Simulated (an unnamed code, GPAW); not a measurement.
# 1T-SrBrI 3 layers, AA: work function by functional and basis

How far do functional and basis move the work function of 1T-SrBrI 3 layers, AA? Where a layer proves gapped, the work function hangs on where the smearing puts the Fermi level, and the band edges take its place.

Program: GPAW 26.7.0 and the unnamed code. Level of theory: unnamed-code plane waves; layer without images along its normal, relaxation of atoms and in-plane cell, with D3(BJ) dispersion; PAW set soft_1, in the first sound run; inputs show where later runs differ. Results are calculated unless marked as measured.

**1. The structure**

The cell holds 9 atoms: 3 I, 3 Sr and 3 Br. Its edges and angles: a = 4.390 Å, b = 4.390 Å, c = 35.871 Å, α = 90.0°, β = 90.0°, γ = 120.0°. Regions: layer 1: 1T-SrBrI, 3 atoms (1 I, 1 Sr and 1 Br); layer 2: 1T-SrBrI, 3 atoms (1 I, 1 Sr and 1 Br); layer 3: 1T-SrBrI, 3 atoms (1 I, 1 Sr and 1 Br). Vacuum lies along c.

**2. Relaxation**

The atoms are relaxed first, since the surface dipole, and with it the work function, follows the positions of the outer layers.

The input, input.yaml:

```yaml
crystal:
  lattice:
    - [4.390315, 0.0, 0.0]
    - [-2.1951575, 3.8021243206, 0.0]
    - [0.0, 0.0, 35.8714121614]
  atoms:
    - { symbol: I, position: [0.6666666667, 0.3333333333, 0.2508961721] }
    - { symbol: Sr, position: [0.0, 0.0, 0.3081564915] }
    - { symbol: Br, position: [0.3333333333, 0.6666666667, 0.3565644604] }
    - { symbol: I, position: [0.6666666667, 0.3333333333, 0.4471658559] }
    - { symbol: Sr, position: [0.0, 0.0, 0.5044261752] }
    - { symbol: Br, position: [0.3333333333, 0.6666666667, 0.5528341441] }
    - { symbol: I, position: [0.6666666667, 0.3333333333, 0.6434355396] }
    - { symbol: Sr, position: [0.0, 0.0, 0.700695859] }
    - { symbol: Br, position: [0.3333333333, 0.6666666667, 0.7491038279] }
  periodic: [true, true, false]
kpoints:
  mp_grid: { grid: [9, 9, 1] }
hamiltonian:
  xc: pbe
  dispersion: d3bj
  pseudopotentials: { kind: paw, paw: { folder: soft_1 } }
scf:
  occupations: { method: fermi_dirac, width: 0.05 }
relax:
  f_tol: 0.01
  max_steps: 90
  cell: {}
```

Launch:

```bash
$ dft run input.yaml --threads 4 --pin off --max-ram 8192MiB --backend cpu --events-out ev --progress --plain --runs-dir out
```

Numbers of over 12 decimals in the logs are rounded to 6 here.

The program printed:

```text
Warning: crystal.periodic: the lattice vector that does not repeat stood 0.000° off the slab's normal, 35.871 Å along it as the deck builds it. The run solves the slab on a vector along the normal, 59.543 Å long, with every atom where it was (on the deck's vector they left 18.00 Å outside them, and the widest stretch free of ions among them is 3.25 Å). A fractional position that the run reports is one of the run's ce [...]
crystal.periodic: the lattice vector that does not repeat stood 0.000° off the slab's normal, 35.871 Å along it as the deck builds it. The run solves the slab on a vector along the normal, 59.543 Å long, with every atom where it was (on the deck's vector they left 18.00 Å outside them, and the widest stretch free of ions among them is 3.25 Å). A fractional position that the run reports is one of the run's cell, which [...]
Engine: dft, aarch64-unknown-linux-gnu
Pseudopotentials: kind: paw
Pseudopotential: I, paw, valence charge 17, recommended cutoff 420 eV (normal), soft_1/I.paw
Pseudopotential: Sr, paw, valence charge 10, recommended cutoff 420 eV (normal), soft_1/Sr.paw
Pseudopotential: Br, paw, valence charge 7, recommended cutoff 420 eV (normal), soft_1/Br.paw
Functional definition: PBE
  parameter kappa = 0.804
  parameter beta = 0.066725
  exchange = pbe_x(kappa = kappa, mu = beta*pi^2/3)
  correlation = pbe_c(beta = beta)
Crystal: 9 atoms, lattice volume = 993.920 Å³
Basis set: ecut = 420 eV, 19573 PW (Γ), exchange–correlation on 60×60×800 points (8 copies of the dense FFT grid, shifted against one another)
Bands: 62, of which v1, the nominal top of the filled ones, is band 51 counted from 1 (50 counted from 0)
Symmetry: 6 space group operations
Space group: P3m1 (ITA 156), of the structure as read, at distance tolerance 1.0e-4 Å
k-points: 12 of 81 (time reversal used)
Non-local potential: I, projectors of the file, l = 0: 2, l = 1: 2, l = 2: 2, l = 3: 1
Non-local potential: Sr, projectors of the file, l = 0: 3, l = 1: 2, l = 2: 2
Non-local potential: Br, projectors of the file, l = 0: 2, l = 1: 2, l = 2: 2
PAW form: soft (Blöchl's): semilocal exchange-correlation on the pseudo side does not see the compensation charge
PAW one-centre angular grid: I, 590 points (default); XC on 64 Gauss nodes
PAW one-centre angular grid: Sr, 110 points (default); XC on 64 Gauss nodes
PAW one-centre angular grid: Br, 110 points (default); XC on 64 Gauss nodes
Initial density: superposition of atomic densities (neutral atoms: chi_scale 0, normalization atom)
Initial wavefunctions: pseudopotential atomic-orbital guess
Functional: x = pbe(κ = 0.804, μ = 0.219515), c = pbe(β = 0.066725)
iter 1 solved again at ethr=1.86e-3 eV; its pass at ethr=3.10e-3 eV (dr2=1.89e0 eV) is discarded
SCF iter   1: F=—  HF=-41540.578331 eV  |F-HF|=—  |Δ(HF+E_count)|=         —  Δρ=9.91e-3  dr2=1.88e0  ethr=1.86e-3  ⟨swp⟩=1.8  Hψ=7573  notcnv=0
preconditioner: auto → Resta (q_TF=auto, 1.867 Å⁻¹)  ε∞=1.6  [insulator: Δε(μ)=3.880 eV  Ē_g=12.749 eV  σ=0.050 eV  W_gap=1.00  n_scr=136 (ndim 8)  ℏωp=9.6 eV  f_vac=0.638  D(μ)=0.00/eV (n_scr^D=0)  ε∞_Penn≈1.6  vacuum switching on, ρ_ref=1.2e-2 e/Å³]
SCF iter   2: F=—  HF=-41540.228986 eV  |F-HF|=—  |Δ(HF+E_count)|=   3.49e-1  Δρ=4.38e-3  dr2=2.59e-1  ethr=1.84e-3  ⟨swp⟩=3.8  Hψ=2096  notcnv=0  defer=48
SCF iter   3: F=—  HF=-41540.298388 eV  |F-HF|=—  |Δ(HF+E_count)|=   6.94e-2  Δρ=1.66e-3  dr2=6.84e-2  ethr=2.54e-4  ⟨swp⟩=6.2  Hψ=1791  notcnv=0  defer=58
SCF iter   4: F=—  HF=-41540.305038 eV  |F-HF|=—  |Δ(HF+E_count)|=   6.65e-3  Δρ=7.58e-4  dr2=1.65e-2  ethr=6.71e-5  ⟨swp⟩=5.3  Hψ=1990  notcnv=0  defer=52
SCF iter   5: F=—  HF=-41540.306966 eV  |F-HF|=—  |Δ(HF+E_count)|=   1.93e-3  Δρ=2.05e-4  dr2=8.27e-4  ethr=1.62e-5  ⟨swp⟩=2.9  Hψ=1136  notcnv=0  defer=52
SCF iter   6: F=—  HF=-41540.307467 eV  |F-HF|=—  |Δ(HF+E_count)|=   5.01e-4  Δρ=5.90e-5  dr2=6.08e-5  ethr=8.11e-7  ⟨swp⟩=3.3  Hψ=1433  notcnv=0  defer=52
SCF iter   7: F=—  HF=-41540.307648 eV  |F-HF|=—  |Δ(HF+E_count)|=   1.81e-4  Δρ=1.98e-5  dr2=2.09e-5  ethr=5.96e-8  ⟨swp⟩=3.4  Hψ=1462  notcnv=0  defer=52
SCF iter   8: F=—  HF=-41540.307645 eV  |F-HF|=—  |Δ(HF+E_count)|=   2.83e-6  Δρ=5.53e-6  dr2=5.35e-7  ethr=2.05e-8  ⟨swp⟩=2.8  Hψ=1068  notcnv=0  defer=52
SCF iter   9: F=-41540.307646 eV  HF=-41540.307646 eV  |F-HF|=2.36e-8  |Δ(HF+E_count)|=   1.94e-7  Δρ=2.77e-6  dr2=9.99e-8  ethr=9.80e-11  ⟨swp⟩=8.0  Hψ=3809  notcnv=0
SCF 1 converged in 9 iterations: F = -41540.307646 eV  dr2 = 9.99e-8
  greatest PAW one-centre occupation: 0.999 electrons in one spin orbital (limit 2), on the I atom at site 3 (counted from 0), in its partial waves of l = 2
relax step   1: F+E_penalty+E_count = -41540.30764565 eV  Δ(F+E_penalty+E_count) = +0.000e0 eV  max|allowed force component| = 3.147e-1 eV/Å  Δτ_max = 0.0000 Å  P = +1.977 N/m  Ω = 993.920 Å³  fix = [c, alpha, beta]  reactions: c +0.000 N/m  (9 SCF iters, dr2 threshold 1.00e-7 eV, accepted)
Crystal: 9 atoms, lattice volume = 1033.149 Å³
Basis set: ecut = 420 eV, 20269 PW (Γ), exchange–correlation on 60×60×800 points (8 copies of the dense FFT grid, shifted against one another)
Initial density: handed on by an earlier stage of this run
Initial wavefunctions: those handed on with the density
iter 1 solved again at ethr=7.49e-5 eV; its pass at ethr=3.10e-3 eV (dr2=7.64e-2 eV) is discarded
SCF iter   1: F=—  HF=-41540.489171 eV  |F-HF|=—  |Δ(HF+E_count)|=         —  Δρ=2.01e-3  dr2=7.69e-2  ethr=7.49e-5  ⟨swp⟩=5.0  Hψ=5804  notcnv=0  defer=5
preconditioner: auto → Resta (q_TF=auto, 1.855 Å⁻¹)  ε∞=1.7  [insulator: Δε(μ)=3.955 eV  Ē_g=9.439 eV  σ=0.050 eV  W_gap=1.00  n_scr=136 (ndim 8)  ℏωp=8.0 eV  f_vac=0.651  D(μ)=0.00/eV (n_scr^D=0)  ε∞_Penn≈1.7  vacuum switching on, ρ_ref=6.5e-3 e/Å³]
SCF iter   2: F=—  HF=-41540.475463 eV  |F-HF|=—  |Δ(HF+E_count)|=   1.37e-2  Δρ=9.01e-4  dr2=8.36e-3  ethr=7.49e-5  ⟨swp⟩=4.0  Hψ=1802  notcnv=0  defer=37
SCF iter   3: F=—  HF=-41540.475720 eV  |F-HF|=—  |Δ(HF+E_count)|=   2.57e-4  Δρ=3.82e-4  dr2=1.86e-3  ethr=8.20e-6  ⟨swp⟩=3.1  Hψ=1219  notcnv=0  defer=37
SCF iter   4: F=—  HF=-41540.476094 eV  |F-HF|=—  |Δ(HF+E_count)|=   3.74e-4  Δρ=8.95e-5  dr2=3.68e-4  ethr=1.82e-6  ⟨swp⟩=3.2  Hψ=1179  notcnv=0  defer=37
SCF iter   5: F=—  HF=-41540.476222 eV  |F-HF|=—  |Δ(HF+E_count)|=   1.28e-4  Δρ=3.90e-5  dr2=1.92e-5  ethr=3.61e-7  ⟨swp⟩=3.1  Hψ=1194  notcnv=0  defer=38
SCF iter   6: F=—  HF=-41540.476231 eV  |F-HF|=—  |Δ(HF+E_count)|=   8.81e-6  Δρ=1.22e-5  dr2=1.39e-6  ethr=1.88e-8  ⟨swp⟩=3.0  Hψ=1277  notcnv=0  defer=38
[...]
SCF iter   3: F=—  HF=-41540.537043 eV  |F-HF|=—  |Δ(HF+E_count)|=   2.50e-3  Δρ=4.04e-4  dr2=3.55e-3  ethr=9.99e-6  ⟨swp⟩=3.2  Hψ=1361  notcnv=0  defer=8
SCF iter   4: F=—  HF=-41540.537125 eV  |F-HF|=—  |Δ(HF+E_count)|=   8.23e-5  Δρ=6.67e-5  dr2=3.87e-5  ethr=3.48e-6  ⟨swp⟩=2.2  Hψ=979  notcnv=0  defer=8
SCF iter   5: F=—  HF=-41540.537322 eV  |F-HF|=—  |Δ(HF+E_count)|=   1.97e-4  Δρ=3.59e-5  dr2=9.28e-6  ethr=3.80e-8  ⟨swp⟩=3.3  Hψ=1683  notcnv=0  defer=11
SCF iter   6: F=—  HF=-41540.537327 eV  |F-HF|=—  |Δ(HF+E_count)|=   4.76e-6  Δρ=7.28e-6  dr2=1.59e-6  ethr=9.10e-9  ⟨swp⟩=3.0  Hψ=1466  notcnv=0  defer=28
SCF iter   7: F=-41540.537326 eV  HF=-41540.537326 eV  |F-HF|=1.30e-7  |Δ(HF+E_count)|=   4.34e-8  Δρ=3.45e-6  dr2=2.30e-7  ethr=8.82e-10  ⟨swp⟩=7.3  Hψ=3439  notcnv=0
SCF 3 converged in 7 iterations: F = -41540.537326 eV  dr2 = 2.30e-7
relax step   3: F+E_penalty+E_count = -41540.53732633 eV  Δ(F+E_penalty+E_count) = -6.109e-2 eV  max|allowed force component| = 5.572e-2 eV/Å  Δτ_max = 0.1946 Å  P = +0.958 N/m  Ω = 1068.496 Å³  energy of the carried Pulay correction = -8.831e-4 eV  fix = [c, alpha, beta]  reactions: c +0.000 N/m  (7 SCF iters, dr2 threshold 9.00e-7 eV, accepted)
[...]
relax step   4: F+E_penalty+E_count = -41540.56152443 eV  Δ(F+E_penalty+E_count) = -2.420e-2 eV  max|allowed force component| = 2.989e-2 eV/Å  Δτ_max = 0.1979 Å  P = +0.177 N/m  Ω = 1094.961 Å³  energy of the carried Pulay correction = -1.181e-3 eV  fix = [c, alpha, beta]  reactions: c +0.000 N/m  (7 SCF iters, dr2 threshold 2.95e-7 eV, accepted)
[...]
relax step   5: F+E_penalty+E_count = -41540.56525609 eV  Δ(F+E_penalty+E_count) = -3.732e-3 eV  max|allowed force component| = 9.564e-3 eV/Å  Δτ_max = 0.1282 Å  P = -0.063 N/m  Ω = 1105.904 Å³  energy of the carried Pulay correction = -1.303e-3 eV  fix = [c, alpha, beta]  reactions: c -0.000 N/m  (8 SCF iters, dr2 threshold 5.59e-8 eV, accepted)
[...]
relax step   6: F+E_penalty+E_count = -41540.56535629 eV  Δ(F+E_penalty+E_count) = -1.002e-4 eV  max|allowed force component| = 5.412e-3 eV/Å  Δτ_max = 0.0114 Å  P = -0.032 N/m  Ω = 1105.214 Å³  energy of the carried Pulay correction = -1.295e-3 eV  fix = [c, alpha, beta]  reactions: c -0.000 N/m  (7 SCF iters, dr2 threshold 1.27e-9 eV, accepted)
Basis set: ecut = 420 eV, 21721 PW (Γ), exchange–correlation on 64×64×800 points (8 copies of the dense FFT grid, shifted against one another)
Initial wavefunctions: pseudopotential atomic-orbital guess (no wavefunctions were taken with the density)
iter 1 solved again at ethr=3.76e-7 eV; its pass at ethr=3.10e-3 eV (dr2=3.84e-4 eV) is discarded
SCF iter   1: F=—  HF=-41540.552424 eV  |F-HF|=—  |Δ(HF+E_count)|=         —  Δρ=1.46e-4  dr2=7.76e-6  ethr=3.76e-7  ⟨swp⟩=7.3  Hψ=10370  notcnv=0
preconditioner: auto → Resta (q_TF=auto, 1.834 Å⁻¹)  ε∞=1.8  [insulator: Δε(μ)=3.742 eV  Ē_g=8.065 eV  σ=0.050 eV  W_gap=1.00  n_scr=148 (ndim 8)  ℏωp=7.2 eV  f_vac=0.667  D(μ)=0.00/eV (n_scr^D=0)  ε∞_Penn≈1.8  vacuum switching on, ρ_ref=4.7e-3 e/Å³]
SCF iter   2: F=—  HF=-41540.562501 eV  |F-HF|=—  |Δ(HF+E_count)|=   1.01e-2  Δρ=7.32e-5  dr2=1.70e-6  ethr=7.61e-9  ⟨swp⟩=3.9  Hψ=1763  notcnv=0
SCF iter   3: F=—  HF=-41540.566510 eV  |F-HF|=—  |Δ(HF+E_count)|=   4.01e-3  Δρ=1.40e-5  dr2=2.54e-7  ethr=1.67e-9  ⟨swp⟩=3.4  Hψ=1476  notcnv=0
SCF iter   4: F=—  HF=-41540.566738 eV  |F-HF|=—  |Δ(HF+E_count)|=   2.28e-4  Δρ=2.48e-6  dr2=3.50e-8  ethr=2.49e-10  ⟨swp⟩=2.9  Hψ=1497  notcnv=0
SCF iter   5: F=—  HF=-41540.566751 eV  |F-HF|=—  |Δ(HF+E_count)|=   1.29e-5  Δρ=5.60e-7  dr2=1.54e-9  ethr=3.43e-11  ⟨swp⟩=3.3  Hψ=1399  notcnv=0
SCF iter   6: F=—  HF=-41540.566752 eV  |F-HF|=—  |Δ(HF+E_count)|=   1.28e-6  Δρ=1.10e-7  dr2=2.04e-10  ethr=1.51e-12  ⟨swp⟩=3.1  Hψ=1372  notcnv=0
SCF iter   7: F=—  HF=-41540.566752 eV  |F-HF|=—  |Δ(HF+E_count)|=   1.85e-8  Δρ=2.86e-8  dr2=3.02e-11  ethr=1.00e-12  ⟨swp⟩=2.1  Hψ=963  notcnv=0
SCF iter   8: F=-41540.566752 eV  HF=-41540.566752 eV  |F-HF|=1.57e-9  |Δ(HF+E_count)|=   2.52e-9  Δρ=1.31e-8  dr2=5.34e-12  ethr=1.00e-12  ⟨swp⟩=9.9  Hψ=4502  notcnv=0
SCF 7 converged in 8 iterations: F = -41540.566752 eV  dr2 = 5.34e-12
relax step   7: F+E_penalty+E_count = -41540.56675227 eV  Δ(F+E_penalty+E_count) = -1.396e-3 eV  max|allowed force component| = 5.520e-3 eV/Å  Δτ_max = 0.0000 Å  P = -0.026 N/m  Ω = 1105.214 Å³  fix = [c, alpha, beta]  reactions: c -0.000 N/m  stress off target by 2.62e-2 N/m on what of the cell is left free  SCF on the basis re-selected at this cell (its energy is not comparable with the rows above)  (8 SCF iters)
basis re-selected at this cell: Δ(F+E_penalty+E_count) = -1.396e-3 eV, ΔP = +0.006 N/m vs the last step (what re-selecting the basis moved, of the pressure what is left beyond the Pulay correction that the steps carried, after the strain that the cell walked since its last selection, with what the two solves' SCF thresholds leave and, on support functions, any second-order correction that the steps lacked; it is no measure of the basis error at this ecutwfc). The dense FFT grid was sized anew with the basis: this SCF ran on 32×32×400 points, the steps before it on 30×30×400, so part of this shift can come from that change (see relax.cell in the input reference). [rest of the remark cut]
SCF converged after 8 iterations
Free energy (F): -41540.566752 eV
Harris-Foulkes:  -41540.566752 eV  (|F-HF|=1.57e-9)
Internal energy: -41540.566752 eV  (E = F + TS)
E sigma→0 (E₀):  -41540.566752 eV
Fermi energy:    -4.640209 eV
--- Per-component energies (eV) ---
  E_band       = -2647.959037
  E_kinetic    = 1572.477736
  E_local      = -442476.165049  (includes V_loc(G=0)·N_el)
  E_nonlocal   = 1201.866620
  E_hartree    = 219658.488650
  E_xc         = -1442.946990
  E_vxc        = -1129.606387  (∫ρ·V_xc dr)
  E_paw        = -29365.748317  (= ΣΔE_a)
  E_vpaw       = -1133.502235  (= ΣTr[D̂ρ^β])
  E_aug_tail   = -0.007506  (compensation charges beyond the density's cutoff)
  E_ewald      = 209313.439604
  E_disp       = -1.971501  (pairwise vdW)
  E_smearing   = -0.000000  (= −TS)
  E_closure    = -0.000000  (closes the sum)
  Σ components = -41540.566752   (vs F -41540.566752, Δ=0.00e0)
--- Forces (eV/Å), atoms counted from 1 ---
  atom   1  I      0.00000000     0.00000000     0.00115382
  atom   2  Sr    -0.00000000    -0.00000000    -0.00062759
  atom   3  Br    -0.00000000    -0.00000000     0.00002761
  atom   4  I      0.00000000     0.00000000     0.00552006
  atom   5  Sr    -0.00000000    -0.00000000    -0.00492885
  atom   6  Br     0.00000000    -0.00000000    -0.00060001
  atom   7  I      0.00000000     0.00000000     0.00273070
  atom   8  Sr    -0.00000000    -0.00000000    -0.00281355
  atom   9  Br     0.00000000    -0.00000000    -0.00046271
  max |Σ_I F_I| component: 5.34e-7 eV/Å
--- 2D stress c σ (N/m, compression-positive) ---
       -0.026215       0.000000       0.000000
        0.000000      -0.026215       0.000000
        0.000000       0.000000      -0.000000
  P = ½ c Tr σ = -0.0262 N/m
--- Relaxed structure (6 steps of the walk, 6 accepted, 1 SCFs on fresh bases) ---
  F+E_penalty+E_count = -41540.56675227 eV   max|allowed force component| = 5.520e-3 eV/Å   (the final SCF, on the basis selected at the relaxed cell)
  cell:  # Å, volume = 1105.2140 Å³
    - [4.629597, 0.0, 0]
    - [-2.314798, 4.009348, 0]
    - [0, 0, 59.542824]
  atoms:
    - { symbol: I, position: [0.666667, 0.333333, 0.163074] }
    - { symbol: Sr, position: [0, 0, 0.194703] }
    - { symbol: Br, position: [0.333333, 0.666667, 0.219961] }
    - { symbol: I, position: [0.666667, 0.333333, 0.272684] }
    - { symbol: Sr, position: [0, 0, 0.304192] }
    - { symbol: Br, position: [0.333333, 0.666667, 0.329408] }
    - { symbol: I, position: [0.666667, 0.333333, 0.382133] }
    - { symbol: Sr, position: [0, 0, 0.413687] }
    - { symbol: Br, position: [0.333333, 0.666667, 0.439170] }
```

Wall time 2.7 min (4 threads of Arm Neoverse V1, shared host); peak memory 2 GiB.

The steps of the relaxation:

```csv
step,energy less that of the first step (eV),largest force component (eV/Å),volume (Å³)
1,0.0000,0.3147,993.92
2,-0.1686,0.0340,1033.15
3,-0.2297,0.0557,1068.50
4,-0.2539,0.0299,1094.96
5,-0.2576,0.0096,1105.90
6,-0.2577,0.0054,1105.21
7*,-0.2591,0.0055,1105.21
```

Relaxation steps marked * repeat the geometry before them on a plane-wave basis chosen anew for their cell, so energy and pressure can jump there.

Forces are held to the 6 operations that the run works with; a distortion that breaks them can't arise in this run.

```
cell as run  before  after  change
      a (Å)   4.390  4.630  +5.5 %
      b (Å)   4.390  4.630  +5.5 %
```

The atoms that moved most (Å, along periodic axes as changes of fractional coordinates times the final cell, across vacuum about the mean position):

```csv
atom,dx,dy,dz,length
Br9,0.000,0.000,-0.722,0.722
I1,0.000,0.000,0.710,0.710
Sr2,0.000,0.000,0.539,0.539
Sr8,0.000,0.000,-0.503,0.503
I7,0.000,0.000,-0.328,0.328
Br3,0.000,0.000,0.307,0.307
Br6,0.000,0.000,-0.217,0.217
I4,0.000,0.000,0.196,0.196
```

This step gave:

```yaml
free_energy: -41540.5668 eV
gap_by_band_count: 3.741 eV
symmetry_operations: 6
```

The relaxation lowered the energy of the cell by 0.259 eV.

(Part 1 of 3 ends here.)

[Logs are printed without paths, hosts, clocks, repeated set-up lines and the standing remarks that a program may print on its own settings, such as how far it seeks lower states.]

[Hosts, paths, dates, database ids (printed as entryN), source tags and the programs' standing remarks are cut or masked in the printed files.]
